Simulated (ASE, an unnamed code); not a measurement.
# Σ5 (001) twist boundary in a YSe-LaSe solid solution (80 atoms): cheaper and dearer calculations compared, part 3 of 3

Aim: see how far forces, energy and pressure of Σ5 (001) twist boundary in a YSe-LaSe solid solution (80 atoms) move when the settings change, and what each change costs. A setting counts as converged where the r.m.s. difference of forces stays under 1 % of the r.m.s. force.

unnamed code; Kohn-Sham DFT, PBE, PAW (set soft_2, large core), plane waves.

The cell: 18 La, 40 Se and 22 Y. The host structure and its lattice constant were typed by rule, without a check against the phase diagram. Spin–orbit coupling is left out.

So far. Step 5 (Cutoff 350 eV): Forces differ from the reference by 0.23 meV/Å r.m.s., 0.056 % of their size, well within a tolerance of 1 %; the energy by +2.6 meV/atom. Step 6 (Γ point alone): Forces differ from the reference by 92 meV/Å r.m.s., 23 % of their size, far over a tolerance of 1 %; the energy by -4.4 meV/atom. The setting is coarser than the default on purpose.

## Step 8: What the reference run shows (continued)

Electrostatic potential energy in the ca plane at fractional y = 0.000, with atoms of La and Se and Y within 0.2 Å of it. With pseudopotentials it is smooth inside the atoms' cores, unlike the true potential.

Values in eV, 13 rows by 16 columns, each cell a mean:
```
  8 -28 -23   9 -21 -27   3 -18 -32   7 -24 -31   7 -22 -27   9
 12   7   8  12   3  -2  10   9   6  11   4   2  11   8   7  12
 12   6   7  12  11  10  12   8   7  12  10  10  12   6   6  12
 10  -4  -2  11   9   6  11   2  -2  10   7   6  11  -3  -5  10
 11   1   2  11  10   8  12   5   2  11   8   7  11   1   0  11
 13  10  10  13  12  12  13  11  10  13  12  12  13  10  10  13
 13  12  13  13  13  12  13  12  12  13  12  12  13  12  12  13
 12   9  10  13  12  11  13   9   8  12  11  11  12   8   8  12
 11   0   3  12   9   7  11   1  -2  10   7   6  11  -3  -3  11
 11   1   3  12  10   8  12   2  -1  10   8   7  11  -2  -3  11
 12   9   9  12  11  10  12   9   8  12  10  10  12   8   8  12
 11   2   3  11  -2  -8   9   5   0  11  -1  -4  10   3   1  11
  7 -35 -29   8 -23 -26   2 -24 -39   6 -29 -37   5 -29 -35   8
```
Columns run along c (16.0 Å, from fractional 0.29 to 0.95 of the cell; values clipped at the 3rd and 97th percentile), rows up along a (9.3 Å). Atoms in or near the plane, at fractional coordinates: Se at (0.37, 0.00), La at (0.50, 0.00), Se at (0.62, 0.00), Y at (0.74, 0.00), Se at (0.87, 0.00).

Forces differ by site in this geometry: Y atoms with 5 neighbours bear 0.86 eV/Å on average, against 0.18 eV/Å for those with 6. Mean Löwdin charges: La +0.10, Se -0.23, Y +0.45 e (they miss 0.39 % of the electrons, so they add up to more than the cell's charge). Mean Bader charges: La +1.39, Se -1.49, Y +1.57 e. Within 0.4 eV of the Fermi level the largest share is Y d (45 % of the projected weight).

## Step 9: Local order

These statistics describe the geometry on which the runs were made.

Density 6.09 g/cm³, 25.95 Å³ an atom.

Pair distribution functions g(r), in bins of 0.2 Å:

```
r (Å)  total  Se-Se   Se-Y  Se-La    Y-Y   Y-La  La-La
 2.80   0.75   0.00   1.93   0.97   0.00   0.00   0.00
 3.00   5.86   0.00  11.51  11.93   0.00   0.00   0.00
 3.20   0.05   0.00   0.00   0.22   0.00   0.00   0.00
 3.40   0.09   0.00   0.00   0.21   0.00   0.17   0.42
 3.60   0.29   0.66   0.00   0.00   0.55   0.67   0.00
 3.80   0.29   0.00   0.59   0.57   0.00   0.00   0.00
 4.00   0.16   0.37   0.00   0.00   0.21   0.25   0.31
 4.20   6.08  11.61   0.48   0.46  12.72  11.64  10.70
 4.40   0.43   0.85   0.00   0.00   0.00   0.97   1.85
 4.60   0.00   0.00   0.00   0.00   0.00   0.00   0.00
 4.80   0.01   0.00   0.04   0.00   0.00   0.00   0.00
 5.00   1.99   0.00   4.15   3.72   0.00   0.08   0.00
 5.20   0.91   0.31   1.49   1.59   0.26   0.31   0.19
 5.40   0.11   0.00   0.07   0.40   0.00   0.00   0.00
 5.60   0.02   0.03   0.00   0.00   0.00   0.07   0.00
 5.80   1.60   3.18   0.00   0.00   3.12   3.36   2.98
 6.00   0.14   0.29   0.00   0.00   0.29   0.24   0.29
 6.20   0.24   0.21   0.24   0.21   0.09   0.48   0.13
 6.40   0.63   0.58   0.78   0.65   0.50   0.61   0.25
 6.60   4.39   0.14   8.72   8.52   0.08   0.19   0.23
 6.80   0.59   0.34   0.62   1.11   0.45   0.23   0.34
 7.00   0.06   0.00   0.18   0.07   0.00   0.00   0.00
 7.20   3.39   6.80   0.00   0.00   6.48   7.67   4.93
 7.40   0.72   0.77   0.60   0.59   0.37   0.87   1.87
 7.60   0.08   0.20   0.02   0.00   0.18   0.07   0.00
 7.80   0.41   0.27   0.55   0.53   0.22   0.35   0.17
```

Bonds by pair of elements; cutoffs follow the first minimum of g(r), held within bounds set by covalent radii, and pairs that aren't listed don't count as bonded:

```
pair A-B  cutoff (Å)  bonds  mean length (Å)  spread (Å)  shortest (Å)  B about A  A about B
    Se-Y        3.63    123             2.93       0.028          2.86       3.08       5.59
   Se-La        3.83    108             3.00        0.21          2.87        2.7          6
```

How many atoms have how many bonded neighbours:

```
element  mean  5   6
     La     6  0  18
     Se  5.78  9  31
      Y  5.59  9  13
```

First main peaks of g(r), for some of the pairs, lie near 4.15 Å (Se-Se), 2.93 Å (Se-Y), 2.94 Å (Se-La), 4.14 Å (Y-Y), 4.15 Å (Y-La) and 4.14 Å (La-La). By these cutoffs all La atoms have 6, 78 % of Se atoms have 6 and 59 % of Y atoms have 6 bonded neighbours.

A closer look about Se48, which has 5 bonded neighbours where the commonest count for Se is 6: 17 atoms, nearest first, numbered in the order of the input, with positions taken from that point.

```
atom      x      y      z  distance (Å)  bonds  Löwdin charge (e)     Fx     Fy  Fz (eV/Å)
Se48   0.00   0.00   0.00          0.00      5              -0.27  -0.28  -0.42       0.12
 Y49  -0.95   2.72   0.03          2.89      5               0.45  -0.12   0.31       0.62
La41   2.76   0.92  -0.01          2.91      6               0.12  -0.30  -0.26       0.42
 Y53   0.00  -0.06   2.92          2.92      6               0.44  -0.03   0.08      -0.06
 Y51   0.92  -2.82   0.02          2.96      5               0.45   0.09   0.23       0.61
La47  -2.83  -0.98  -0.01          3.00      6               0.17   0.38   0.23      -0.44
Se34   0.93   0.88  -3.26          3.50      6              -0.25  -0.82  -0.48       0.08
 Y39  -0.04  -1.93  -3.27          3.79      5               0.45   0.10   0.24      -0.53
Se50   1.81   3.70   0.05          4.11      6              -0.27  -0.75   0.34      -0.55
Se46  -0.94   2.72   2.95          4.12      6              -0.27   0.63   0.26      -0.18
Se54   2.75   0.92   2.93          4.12      6              -0.18  -0.41  -0.47      -0.20
Se42  -3.73   1.83   0.00          4.15      5              -0.17   0.77   0.02      -0.51
Se52   3.69  -1.94   0.00          4.17      6              -0.22  -0.71   0.46       0.05
Se44  -1.87  -3.73   0.04          4.17      5              -0.28   0.68  -0.50      -0.01
 Y33  -1.84   1.83  -3.28          4.18      5               0.45  -0.36  -0.06      -0.57
Se66   0.91  -2.83   2.95          4.18      6              -0.32  -0.08  -0.03      -0.17
Se58  -2.81  -0.98   2.96          4.20      6              -0.26   0.29  -0.50       0.34
```

The column of bonds counts only the pairs Se-Y within 3.63 Å, Se-La within 3.83 Å; other neighbours, such as metal atoms beside each other in a compound, aren't counted, and periodic images can show an atom twice.

## Step 10: Results

- free energy per atom: -3755.4987 eV/atom
- density: 6.09 g/cm³
- pressure: 1.808 GPa
- r.m.s. force component: 0.4067 eV/Å
- wall time of the 5 DFT runs: 19 min

In words: No finished run tests a higher cutoff or a denser k-mesh on its own, so convergence there is open, and in a cell without a clear gap sampling can be the largest error. Of the numerical variants, cutoff 350 eV (0.056 %) and support functions low (0.12 %) stay within 1 % of the reference; Γ point alone (23 %) lies over 1 %. The change to functional revPBE moves the forces by 7.8 meV/Å r.m.s. (1.9 %). Differences between support functions and plane waves include what basis error the plane-wave run still has.

10 levels are partly filled, by over 2 % (on the run's k-points): no clear gap opens at this level. Levels of broken or missing bonds inside a gap of the host would look the same. Forces differ by site in this geometry: Y atoms with 5 neighbours bear 0.86 eV/Å on average, against 0.18 eV/Å for those with 6. Counting bonds as in the table, all La atoms have 6, 78 % of Se atoms have 6 and 59 % of Y atoms have 6 bonded neighbours.

**Limits.** The geometry was built by rule, was displaced at random and isn't relaxed at this level: its force components are 0.41 eV/Å r.m.s. The pressure of 1.8 GPa belongs to a cell and atoms that aren't relaxed at this level.

Wall times in the study that this comes from, which may hold more runs than are used here (La9Y11Se20, 80 atoms), on shared hosts:

| program | run | level | k-mesh | cutoff | hardware | wall time |
| --- | --- | --- | --- | --- | --- | --- |
| ASE | building the cell | – | – | – | 1 thread of Intel Xeon at 2.80GHz (Skylake/Cascade Lake) | 2.5 s |
| unnamed code | SCF and DOS | PBE | 2×2×1 | 420 eV | 4 threads of AMD EPYC 7R43 (Zen 3) | 7.2 min |
| unnamed code | SCF and DOS | revPBE | 2×2×1 | 420 eV | 4 threads of AMD EPYC 7R43 (Zen 3) | 4 min |
| unnamed code | SCF | PBE, low-accuracy support functions | 2×2×1 | 420 eV | 4 threads of AMD EPYC 7R43 (Zen 3) | 3.8 min |
| unnamed code | SCF and DOS | PBE | 2×2×1 | 350 eV | 4 threads of AMD EPYC 7R43 (Zen 3) | 2.9 min |
| unnamed code | SCF and DOS (altered settings) | PBE | 1×1×1 | 420 eV | 4 threads of AMD EPYC 7R43 (Zen 3) | 41 s |

[Logs are printed without paths, hosts, clocks, repeated set-up lines and the standing remarks that a program may print on its own settings, such as how far it seeks lower states.]

[Hosts, paths, dates, database ids (printed as entryN), source tags and the programs' standing remarks are cut or masked in the printed files.]
